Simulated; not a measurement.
**Phonon-limited resistivity of HfSc in the Bh ordering**

Aim: how strongly do electrons couple to phonons in HfSc in the Bh ordering, and what resistivity does that give?

Main program and level: unnamed code; DFT PBEsol, scalar-relativistic, plane waves, PAW.

Most raw output is cut from this account.

The structure was built from a prototype and need not be the compound's stable phase.

## Step 1: The starting structure

It takes space group P-6m2 (No. 187, hexagonal). The conventional cell has a = 3.226 Å, b = 3.226 Å, c = 5.268 Å, α = 90.00°, β = 90.00°, γ = 120.00°. Hf has 6 Hf at 3.23 Å and 6 Sc at 3.23 Å nearest. Nearest to Sc lie 6 Sc at 3.23 Å and 6 Hf at 3.23 Å. Farther neighbours are not listed.

Structure file:

```cif
data_structure
_symmetry_space_group_name_H-M 'P-6m2'
_symmetry_Int_Tables_number 187
_cell_length_a 3.2259
_cell_length_b 3.2259
_cell_length_c 5.2680
_cell_angle_alpha 90.000
_cell_angle_beta 90.000
_cell_angle_gamma 120.000
_cell_volume 47.48
loop_
_atom_site_label
_atom_site_type_symbol
_atom_site_symmetry_multiplicity
_atom_site_Wyckoff_symbol
_atom_site_fract_x
_atom_site_fract_y
_atom_site_fract_z
_atom_site_occupancy
Hf1 Hf 1 a 0.00000 0.00000 0.00000 1
Sc1 Sc 1 d 0.33333 0.66667 0.50000 1
```

## Step 2: Relaxing cell and atoms

Lattice constant and positions set the bands and the force constants, so the cell is relaxed first.

File input.yaml:

```yaml
crystal:
  lattice:
    - [3.22595, 0.0, 0.0]
    - [-1.61297, 2.79375, 0.0]
    - [0.0, 0.0, 5.26797]
  atoms:
    - { symbol: Hf, position: [0.33333333, 0.66666667, 0.25] }
    - { symbol: Sc, position: [0.66666667, 0.33333333, 0.75] }
kpoints:
  mp_grid: { grid: [12, 12, 6] }
hamiltonian:
  xc: pbesol
scf:
  occupations: { method: gaussian, width: 0.1 }
output:
  forces: true
  stress: true
  eigenvalues: true
relax:
  adjacent_minimum: "off"
  f_tol: 0.005
  max_steps: 80
  cell: { stress_tol: 0.05 }
```

Command:

```
$ dft run input.yaml --threads 4 --pin off --max-ram 8192MiB --backend cpu --events-out ev --progress --plain --runs-dir out
```

Elapsed: 12 s, on 4 threads of Arm Neoverse V2, shared host; peak memory 0.46 GiB.

Relaxation path:

| step | energy less that of the first step (eV) | largest force component (eV/Å) | pressure (GPa) | volume (Å³) |
| --- | --- | --- | --- | --- |
| 1 | 0.0000 | 0.0000 | -4.82 | 47.48 |
| 2 | -0.0497 | 0.0000 | 2.56 | 43.24 |
| 3 | -0.0601 | 0.0000 | -0.07 | 44.53 |
| 4 | -0.0604 | 0.0000 | -0.01 | 44.50 |
| 5 | -0.0604 | 0.0000 | 0.00 | 44.49 |
| 6* | -0.0599 | 0.0000 | 0.00 | 44.49 |

Relaxation steps marked * repeat the geometry before them on a plane-wave basis chosen anew for their cell, so energy and pressure can jump there.

Forces are held to the 12 operations that the run works with; a distortion that breaks them can't arise in this run.

| conventional cell, symmetrised | before | after | change |
| --- | --- | --- | --- |
| a (Å) | 3.226 | 3.197 | -0.9 % |
| b (Å) | 3.226 | 3.197 | -0.9 % |
| c (Å) | 5.268 | 5.025 | -4.6 % |
| volume (Å³/atom) | 23.74 | 22.25 | -6.3 % |

Final coordinates:

```xyz
2
Lattice="3.1975 0.0000 0.0000 -1.5987 2.7691 0.0000 0.0000 0.0000 5.0253" Properties=species:S:1:pos:R:3 pbc="T T T"
Hf    0.0000    1.8461    1.2563
Sc    1.5987    0.9230    3.7690
```

Numbers from this step:

| Property | Result |
| --- | --- |
| pressure | 0.001003 GPa |
| volume per atom | 22.25 Å³ |
| metallic on mesh | yes |
| gap on the k-mesh | 0 eV |

The largest force is now zero by symmetry and the largest stress component 0.0011 GPa.

## Step 3: Relaxing tightly for phonons

No force is left; the cell is relaxed once more with another smearing and tight thresholds.

input.yaml, the sections that differ from step 2:

```yaml
crystal:
  lattice:
    - [3.1974533368, -2.8613e-06, 0.0]
    - [-1.5987241905, 2.7690772477, 0.0]
    - [0.0, 0.0, 5.0253497726]
  atoms:
    - { symbol: Hf, position: [0.3333333333, 0.6666666667, 0.25] }
    - { symbol: Sc, position: [0.6666666667, 0.3333333333, 0.75] }
scf:
  occupations: { method: methfessel_paxton, width: 0.2 }
relax:
  adjacent_minimum: "off"
  f_tol: 0.001
  max_steps: 60
  cell: { stress_tol: 0.01 }
# kpoints, hamiltonian, output: as in step 2
```

Wall time 7.5 s (4 threads); peak memory 0.45 GiB; 28 s of CPU time.

Little changed from the start: no atom moved by 0.005 Å and no cell edge by 0.1 %.

This step gave:

```
pressure : -0.002767 GPa
```

The largest force is now zero by symmetry and the largest stress component 0.0033 GPa, small enough for phonons.

## Step 4: Phonons by linear response: q 2×2×1, k 6×6×3

Before any scattering is computed, the phonons show whether the structure is a minimum.

File input.yaml:

```yaml
crystal:
  lattice:
    - [3.1978386038, -2.8616e-06, 0.0]
    - [-1.5989168237, 2.7694108989, 0.0]
    - [0.0, 0.0, 5.0237091282]
  atoms:
    - { symbol: Hf, position: [0.3333333333, 0.6666666667, 0.25] }
    - { symbol: Sc, position: [0.6666666667, 0.3333333333, 0.75] }
kpoints:
  mp_grid: { grid: [6, 6, 3] }
hamiltonian:
  xc: pbesol
scf:
  occupations: { method: methfessel_paxton, width: 0.2 }
output:
  eigenvalues: true
phonons:
  method: dfpt
  qmesh: [2, 2, 1]
  temperatures: { t_max: 1000, t_step: 50 }
  qpath:
    path:
      - [[0.0, 0.0, 0.0], [0.5, 0.0, 0.0], [0.33333333, 0.33333333, 0.0], [0.0, 0.0, 0.0], [0.0, 0.0, 0.5], [0.5, 0.0, 0.5], [0.33333333, 0.33333333, 0.5], [0.0, 0.0, 0.5]]
      - [[0.5, 0.0, 0.5], [0.5, 0.0, 0.0]]
      - [[0.33333333, 0.33333333, 0.5], [0.33333333, 0.33333333, 0.0]]
    npoints: 10
```

Wall time 12 s (4 threads); peak memory 0.51 GiB.

Numbers from this step:

| Property | Result |
| --- | --- |
| zero point energy | 0.04664 eV/cell |
| share of imaginary modes in the plain interpolation between solved wavevectors | 0 |
| highest frequency, solved or plainly interpolated | 223.3 cm⁻¹ |
| Debye temperature (second moment) | 253 K |

Solved on the 2×2×1 mesh alone; all other wavevectors are interpolated, and an axis with one point has no dispersion of its own. The phonon branches at the labelled points (cm⁻¹):

```csv
point,branch 1,branch 2,branch 3,branch 4,branch 5,branch 6
Γ,0,0,0,102,102,168
halfway,49,59,64,147,170,173
M,76,82,87,170,182,223
halfway,86,89,91,166,191,220
K,95,96,96,162,210,211
halfway,58,68,71,158,170,184
Γ,0,0,0,102,102,168
halfway,30,30,50,98,98,160
A,46,46,75,91,91,150
halfway,70,75,85,139,155,170
L,88,94,96,160,175,223
halfway,91,95,97,161,188,220
H,96,96,96,162,210,210
halfway,76,80,88,153,157,182
A,46,46,75,91,91,150
jump to L,88,94,96,160,175,223
halfway,85,87,89,166,178,223
M,76,82,87,170,182,223
jump to H,96,96,96,162,210,210
halfway,96,96,96,162,210,210
K,95,96,96,162,210,211
```

Lowest modes at the softest wavevector of the mesh. The modes at q = (0.000, 0.500, 0.000) (shares of kinetic energy by element, %):

| mode | frequency (cm⁻¹) | Hf % | Sc % |
| --- | --- | --- | --- |
| 1 | 76.0 | 86 | 14 |
| 2 | 82.2 | 90 | 10 |
| 3 | 86.6 | 99 | 1 |
| 4 | 169.8 | 14 | 86 |
| 5 | 181.6 | 10 | 90 |
| 6 | 223.3 | 1 | 99 |

Displacements in mode 1 (76.0 cm⁻¹), the largest set to 1, in the home cell:
```
Hf1  0.00  0.00 -1.00
Sc2  0.00  0.00 -0.79
```

Displacements in mode 6 (223.3 cm⁻¹), the largest set to 1, in the home cell:
```
Hf1  0.00 -0.04  0.00
Sc2  0.00  1.00  0.00
```

Among the solved wavevectors the lowest mode, translations apart, is 76 cm⁻¹, so these are real on this k mesh.

## Step 5: Electron–phonon run: q 2×2×1, k 6×6×3, scattering 12×12×8

The cheapest meshes give a first estimate and the cost of a run.

input.yaml: that of step 4 with these lines changed.

```diff
@@ -26 +26,5 @@
     npoints: 10
+  electrical_resistivity:
+    mesh: [12, 12, 8]
+    temperatures: [20.0, 50.0, 77.0, 100.0, 150.0, 200.0, 300.0, 400.0, 600.0, 800.0]
+  electron_occupations: "off"
```

It took 38 s on 4 threads; peak memory 0.64 GiB.

Numbers from this step:

```
resistivity at 300 K                 : 64.69 μΩ cm, mean of the axes
coupling constant λ                  : 0.723
density of states at the Fermi level : 1.551 states/eV a spin and cell
log mean phonon energy ħω_log        : 13.38 meV
transport coupling constant λ_tr     : 0.8975, 0.8975, 0.6802 (xx, yy, zz)
Drude plasma energy                  : 3.703, 3.703, 3.77 eV (xx, yy, zz)
resistivity times mean free path     : 11.91, 11.91, 9.84 × 10⁻¹⁶ Ω m² (xx, yy, zz)
second-moment phonon energy ħω₂      : 16.09 meV, from the broadened α²F curve
coupling λ by branch                 : 0.15, 0.109, 0.144, 0.106, 0.106, 0.108 (branches by rank of frequency)
```

Resistivity, by row:

```csv
T (K),ρ_xx (μΩ cm),ρ_yy,ρ_zz,"ρ by Ziman's lowest order, mean","ρ by relaxation times, mean",within 2 % of the coarser mesh
20,0.2233,0.2233,0.1896,0.3621,0.2568,no
50,5.321,5.321,3.619,5.774,4.789,no
77,12.76,12.76,8.891,12.79,11.28,no
100,19.41,19.41,13.8,18.99,17.16,no
150,33.33,33.33,24.18,32.12,29.51,no
200,46.37,46.37,33.98,44.65,41.12,no
300,70.64,70.64,52.79,68.56,62.96,no
400,93.29,93.29,71.59,91.53,83.76,no
600,135.1,135.1,110.9,135.8,123.6,no
800,173.5,173.5,152.8,178.9,162.2,no
```

By its own test the run is not converged in the mesh. λ = 0.723 and 64.7 μΩ cm at 300 K. The run's own test puts 104 % between its two finest meshes on the component of the resistivity at 300 K that moves most, so it is not converged. By the run's own test λ moves by 13 % between its two finest scattering meshes.

## Step 6: Resistivity: q 3×3×2, k 9×9×4, scattering 12×12×8

The next rung changes the q mesh, which sets the reach of the force constants and couplings; the k mesh of the density and its response; the phonon self-energy between the q points, now taken in.

input.yaml: that of step 5 with these lines changed.

```diff
@@ -9,3 +9,3 @@
 kpoints:
-  mp_grid: { grid: [6, 6, 3] }
+  mp_grid: { grid: [9, 9, 4] }
 hamiltonian:
@@ -18,3 +18,3 @@
   method: dfpt
-  qmesh: [2, 2, 1]
+  qmesh: [3, 3, 2]
   temperatures: { t_max: 1000, t_step: 50 }
@@ -29,2 +29 @@
     temperatures: [20.0, 50.0, 77.0, 100.0, 150.0, 200.0, 300.0, 400.0, 600.0, 800.0]
-  electron_occupations: "off"
```

It took 4.1 min on 4 threads; peak memory 2.3 GiB; 16 min of CPU time.

Numbers from this step:

```
zero point energy                                 : 0.05089 eV/cell
highest frequency, solved or plainly interpolated : 231.9 cm⁻¹
Debye temperature (second moment)                 : 273 K
resistivity at 300 K                              : 61.58 μΩ cm, mean of the axes
coupling constant λ                               : 0.6307
density of states at the Fermi level              : 1.582 states/eV a spin and cell
log mean phonon energy ħω_log                     : 14.18 meV
transport coupling constant λ_tr                  : 0.8759, 0.8759, 0.5841 (xx, yy, zz)
Drude plasma energy                               : 3.701, 3.701, 3.569 eV (xx, yy, zz)
resistivity times mean free path                  : 11.49, 11.49, 10.8 × 10⁻¹⁶ Ω m² (xx, yy, zz)
second-moment phonon energy ħω₂                   : 17.07 meV, from the broadened α²F curve
coupling λ by branch                              : 0.191, 0.0808, 0.0812, 0.102, 0.0824, 0.0931 (branches by rank of frequency)
```

Phonon-limited, linearised Boltzmann equation on a 12x12x8 mesh. The resistivity by temperature; values in μΩ cm:

```csv
temperature (K),along x,along z
20,0.186,0.136
50,4.88,3.13
77,11.8,7.94
100,18.1,12.5
150,31.5,22.5
200,44.0,32.0
300,67.3,50.1
400,88.8,67.9
600,127,104
800,162,143
```

By its own test the run is not converged in the mesh. λ = 0.631 and 61.6 μΩ cm at 300 K, against 0.723 and 64.7 in the run with q 2×2×1, k 6×6×3, scattering 12×12×8 (-12.8 % and -4.8 %). The run's own test puts 86 % between its two finest meshes on the component of the resistivity at 300 K that moves most, more than that change; on the next coarser mesh the mean ρ changes by -9.7 % between the two runs, against -4.8 % on the finest. By the run's own test λ moves by 11 % between its two finest scattering meshes.

## Step 7: Coupling and resistivity: spin–orbit coupling, phonons by Fourier interpolation alone

Spin–orbit coupling splits bands near the Fermi level of heavy elements; the run uses the base functional.

This step: DFT PBEsol, spin-orbit coupling, plane waves, PAW.

input.yaml: that of step 6 with these lines changed.

```diff
@@ -12,2 +12,3 @@
   xc: pbesol
+  pseudopotentials: { kind: paw_fr }
 scf:
@@ -16,2 +17,5 @@
   eigenvalues: true
+magnetization:
+  noncollinear: true
+  spin_orbit: true
 phonons:
@@ -29 +33,2 @@
     temperatures: [20.0, 50.0, 77.0, 100.0, 150.0, 200.0, 300.0, 400.0, 600.0, 800.0]
+  electron_occupations: "off"
```

Wall time 5.7 min (4 threads); peak memory 2.8 GiB.

The run was cut off at its time limit.

The run did not finish in the time allowed, so it gives no couplings or resistivity.

## Step 8: Electron–phonon run: cutoff 700 eV

The cutoff alone departs from the run on q 2×2×1, k 6×6×3, scattering 12×12×8.

This step: DFT PBEsol, scalar-relativistic, plane waves, PAW.

input.yaml: that of step 7 with these lines changed.

```diff
@@ -9,6 +9,5 @@
 kpoints:
-  mp_grid: { grid: [9, 9, 4] }
+  mp_grid: { grid: [6, 6, 3] }
 hamiltonian:
   xc: pbesol
-  pseudopotentials: { kind: paw_fr }
 scf:
@@ -17,8 +16,7 @@
   eigenvalues: true
-magnetization:
-  noncollinear: true
-  spin_orbit: true
+basis:
+  ecutwfc: 700.0
 phonons:
   method: dfpt
-  qmesh: [3, 3, 2]
+  qmesh: [2, 2, 1]
   temperatures: { t_max: 1000, t_step: 50 }
```

A higher cutoff as a rule lowers the total energy; the question is whether the property still moves.

The job ended after 55 s (4 threads; peak memory 0.82 GiB).

This step gave:

```
zero point energy                                 : 0.04664 eV/cell
highest frequency, solved or plainly interpolated : 223.3 cm⁻¹
Debye temperature (second moment)                 : 253 K
resistivity at 300 K                              : 64.67 μΩ cm, mean of the axes
coupling constant λ                               : 0.7228
density of states at the Fermi level              : 1.551 states/eV a spin and cell
log mean phonon energy ħω_log                     : 13.38 meV
transport coupling constant λ_tr                  : 0.897, 0.897, 0.6802 (xx, yy, zz)
Drude plasma energy                               : 3.703, 3.703, 3.77 eV (xx, yy, zz)
resistivity times mean free path                  : 11.91, 11.91, 9.839 × 10⁻¹⁶ Ω m² (xx, yy, zz)
second-moment phonon energy ħω₂                   : 16.09 meV, from the broadened α²F curve
coupling λ by branch                              : 0.15, 0.109, 0.144, 0.106, 0.106, 0.108 (branches by rank of frequency)
```

Some points of the scattering mesh along the symmetry lines, up to three branches each (those of largest λ), at most 39 rows; the frequencies are those of the scattering step, which can differ from the solved and plainly interpolated ones; single rows converge slowly. Mode couplings:

| q1 | q2 | q3 | branch | ħω (meV) | λ_q | half width (meV) |
| --- | --- | --- | --- | --- | --- | --- |
| 0.3333 | 0 | 0 | 1 | 7.79 | 0.165 | 0.0489 |
| 0.3333 | 0 | 0 | 3 | 9.47 | 0.378 | 0.165 |
| 0.3333 | 0 | 0 | 6 | 24.74 | 0.148 | 0.442 |
| 0.3333 | 0.3333 | 0 | 2 | 11.96 | 0.254 | 0.177 |
| 0.3333 | 0.3333 | 0 | 4 | 20.04 | 0.185 | 0.362 |
| 0.3333 | 0.3333 | 0 | 6 | 26.11 | 0.178 | 0.592 |
| 0 | 0 | 0.125 | 3 | 3.23 | 0.254 | 0.0129 |
| 0 | 0 | 0.125 | 4 | 12.51 | 0.348 | 0.265 |
| 0 | 0 | 0.125 | 5 | 12.51 | 0.348 | 0.265 |
| 0.0833 | 0 | 0.5 | 1 | 6.17 | 0.0249 | 0.00462 |
| 0.0833 | 0 | 0.5 | 3 | 9.52 | 0.168 | 0.074 |
| 0.0833 | 0 | 0.5 | 6 | 18.7 | 0.134 | 0.228 |
| 0.4167 | 0 | 0.5 | 1 | 10.64 | 0.267 | 0.148 |
| 0.4167 | 0 | 0.5 | 2 | 11.56 | 0.126 | 0.0821 |
| 0.4167 | 0 | 0.5 | 6 | 26.84 | 0.103 | 0.361 |
| 0.25 | 0.25 | 0.5 | 1 | 11.17 | 0.111 | 0.0677 |
| 0.25 | 0.25 | 0.5 | 3 | 11.7 | 0.0852 | 0.0569 |
| 0.25 | 0.25 | 0.5 | 6 | 26.25 | 0.0819 | 0.275 |
| 0.5 | 0 | 0.375 | 1 | 10.89 | 0.263 | 0.152 |
| 0.5 | 0 | 0.375 | 2 | 11.35 | 0.142 | 0.0892 |
| 0.5 | 0 | 0.375 | 6 | 27.63 | 0.0996 | 0.371 |
| 0.3333 | 0.3333 | 0.5 | 1 | 11.96 | 0.11 | 0.0763 |
| 0.3333 | 0.3333 | 0.5 | 2 | 11.96 | 0.11 | 0.0763 |
| 0.3333 | 0.3333 | 0.5 | 5 | 26.01 | 0.11 | 0.361 |
| 0.3333 | 0.3333 | 0 | 2 | 11.96 | 0.254 | 0.177 |
| 0.3333 | 0.3333 | 0 | 4 | 20.04 | 0.185 | 0.362 |
| 0.3333 | 0.3333 | 0 | 6 | 26.11 | 0.178 | 0.592 |

By its own test the run is not converged in the mesh. λ = 0.723 and 64.7 μΩ cm at 300 K, against 0.723 and 64.7 in the run with q 2×2×1, k 6×6×3, scattering 12×12×8 (-0.0 % and -0.0 %). By the run's own test λ moves by 13 % between its two finest scattering meshes.

## Step 9: Electron–phonon run: q 3×3×2, k 9×9×6, scattering 18×18×8

The next rung changes the k mesh of the density and its response; the scattering mesh, which samples the Fermi surface.

input.yaml, the sections that differ from step 8:

```yaml
kpoints:
  mp_grid: { grid: [9, 9, 6] }
phonons:
  method: dfpt
  qmesh: [3, 3, 2]
  temperatures: { t_max: 1000, t_step: 50 }
  qpath:
    path:
      - [[0.0, 0.0, 0.0], [0.5, 0.0, 0.0], [0.33333333, 0.33333333, 0.0], [0.0, 0.0, 0.0], [0.0, 0.0, 0.5], [0.5, 0.0, 0.5], [0.33333333, 0.33333333, 0.5], [0.0, 0.0, 0.5]]
      - [[0.5, 0.0, 0.5], [0.5, 0.0, 0.0]]
      - [[0.33333333, 0.33333333, 0.5], [0.33333333, 0.33333333, 0.0]]
    npoints: 10
  electrical_resistivity:
    mesh: [18, 18, 8]
    temperatures: [20.0, 50.0, 77.0, 100.0, 150.0, 200.0, 300.0, 400.0, 600.0, 800.0]
# crystal, hamiltonian, scf, output: as in step 8
# basis: removed
```

The job ended after 5.3 min (4 threads; peak memory 2.3 GiB; 21 min of CPU time).

Numbers from this step:

```
zero point energy                                 : 0.05133 eV/cell
highest frequency, solved or plainly interpolated : 233.1 cm⁻¹
Debye temperature (second moment)                 : 276 K
resistivity at 300 K                              : 61.08 μΩ cm, mean of the axes
coupling constant λ                               : 0.6374
density of states at the Fermi level              : 1.604 states/eV a spin and cell
log mean phonon energy ħω_log                     : 14.12 meV
transport coupling constant λ_tr                  : 0.8914, 0.8914, 0.5919 (xx, yy, zz)
Drude plasma energy                               : 3.705, 3.705, 3.736 eV (xx, yy, zz)
resistivity times mean free path                  : 11.53, 11.53, 10.04 × 10⁻¹⁶ Ω m² (xx, yy, zz)
second-moment phonon energy ħω₂                   : 17 meV, from the broadened α²F curve
coupling λ by branch                              : 0.194, 0.08, 0.0838, 0.104, 0.0847, 0.091 (branches by rank of frequency)
```

Solved on the 3×3×2 mesh alone; all other wavevectors are interpolated. The phonon branches at the labelled points (cm⁻¹):

| point | branch 1 | branch 2 | branch 3 | branch 4 | branch 5 | branch 6 |
| --- | --- | --- | --- | --- | --- | --- |
| Γ | 0 | 0 | 0 | 118 | 118 | 173 |
| halfway | 62 | 67 | 91 | 157 | 176 | 186 |
| M | 83 | 88 | 112 | 175 | 180 | 233 |
| halfway | 86 | 96 | 114 | 170 | 182 | 227 |
| K | 84 | 105 | 117 | 163 | 187 | 221 |
| halfway | 71 | 80 | 94 | 163 | 175 | 197 |
| Γ | 0 | 0 | 0 | 118 | 118 | 173 |
| halfway | 41 | 41 | 74 | 117 | 117 | 185 |
| A | 59 | 59 | 102 | 116 | 116 | 199 |
| halfway | 89 | 90 | 96 | 150 | 187 | 204 |
| L | 100 | 101 | 104 | 173 | 214 | 232 |
| halfway | 74 | 97 | 118 | 181 | 218 | 231 |
| H | 55 | 94 | 122 | 188 | 221 | 232 |
| halfway | 83 | 94 | 102 | 160 | 197 | 207 |
| A | 59 | 59 | 102 | 116 | 116 | 199 |
| jump to L | 100 | 101 | 104 | 173 | 214 | 232 |
| halfway | 92 | 93 | 108 | 177 | 196 | 232 |
| M | 83 | 88 | 112 | 175 | 180 | 233 |
| jump to H | 55 | 94 | 122 | 188 | 221 | 232 |
| halfway | 64 | 100 | 120 | 187 | 196 | 226 |
| K | 84 | 105 | 117 | 163 | 187 | 221 |

By its own test the run is not converged in the mesh. λ = 0.637 and 61.1 μΩ cm at 300 K, against 0.631 and 61.6 in the run with q 3×3×2, k 9×9×4, scattering 12×12×8 (+1.1 % and -0.8 %). By the run's own test λ moves by 11 % between its two finest scattering meshes.

[end of part 1 of 2]

[Logs are printed without paths, hosts, clocks, repeated set-up lines and the standing remarks that a program may print on its own settings, such as how far it seeks lower states.]

[Hosts, paths, dates, database ids (printed as entryN), source tags and the programs' standing remarks are cut or masked in the printed files.]
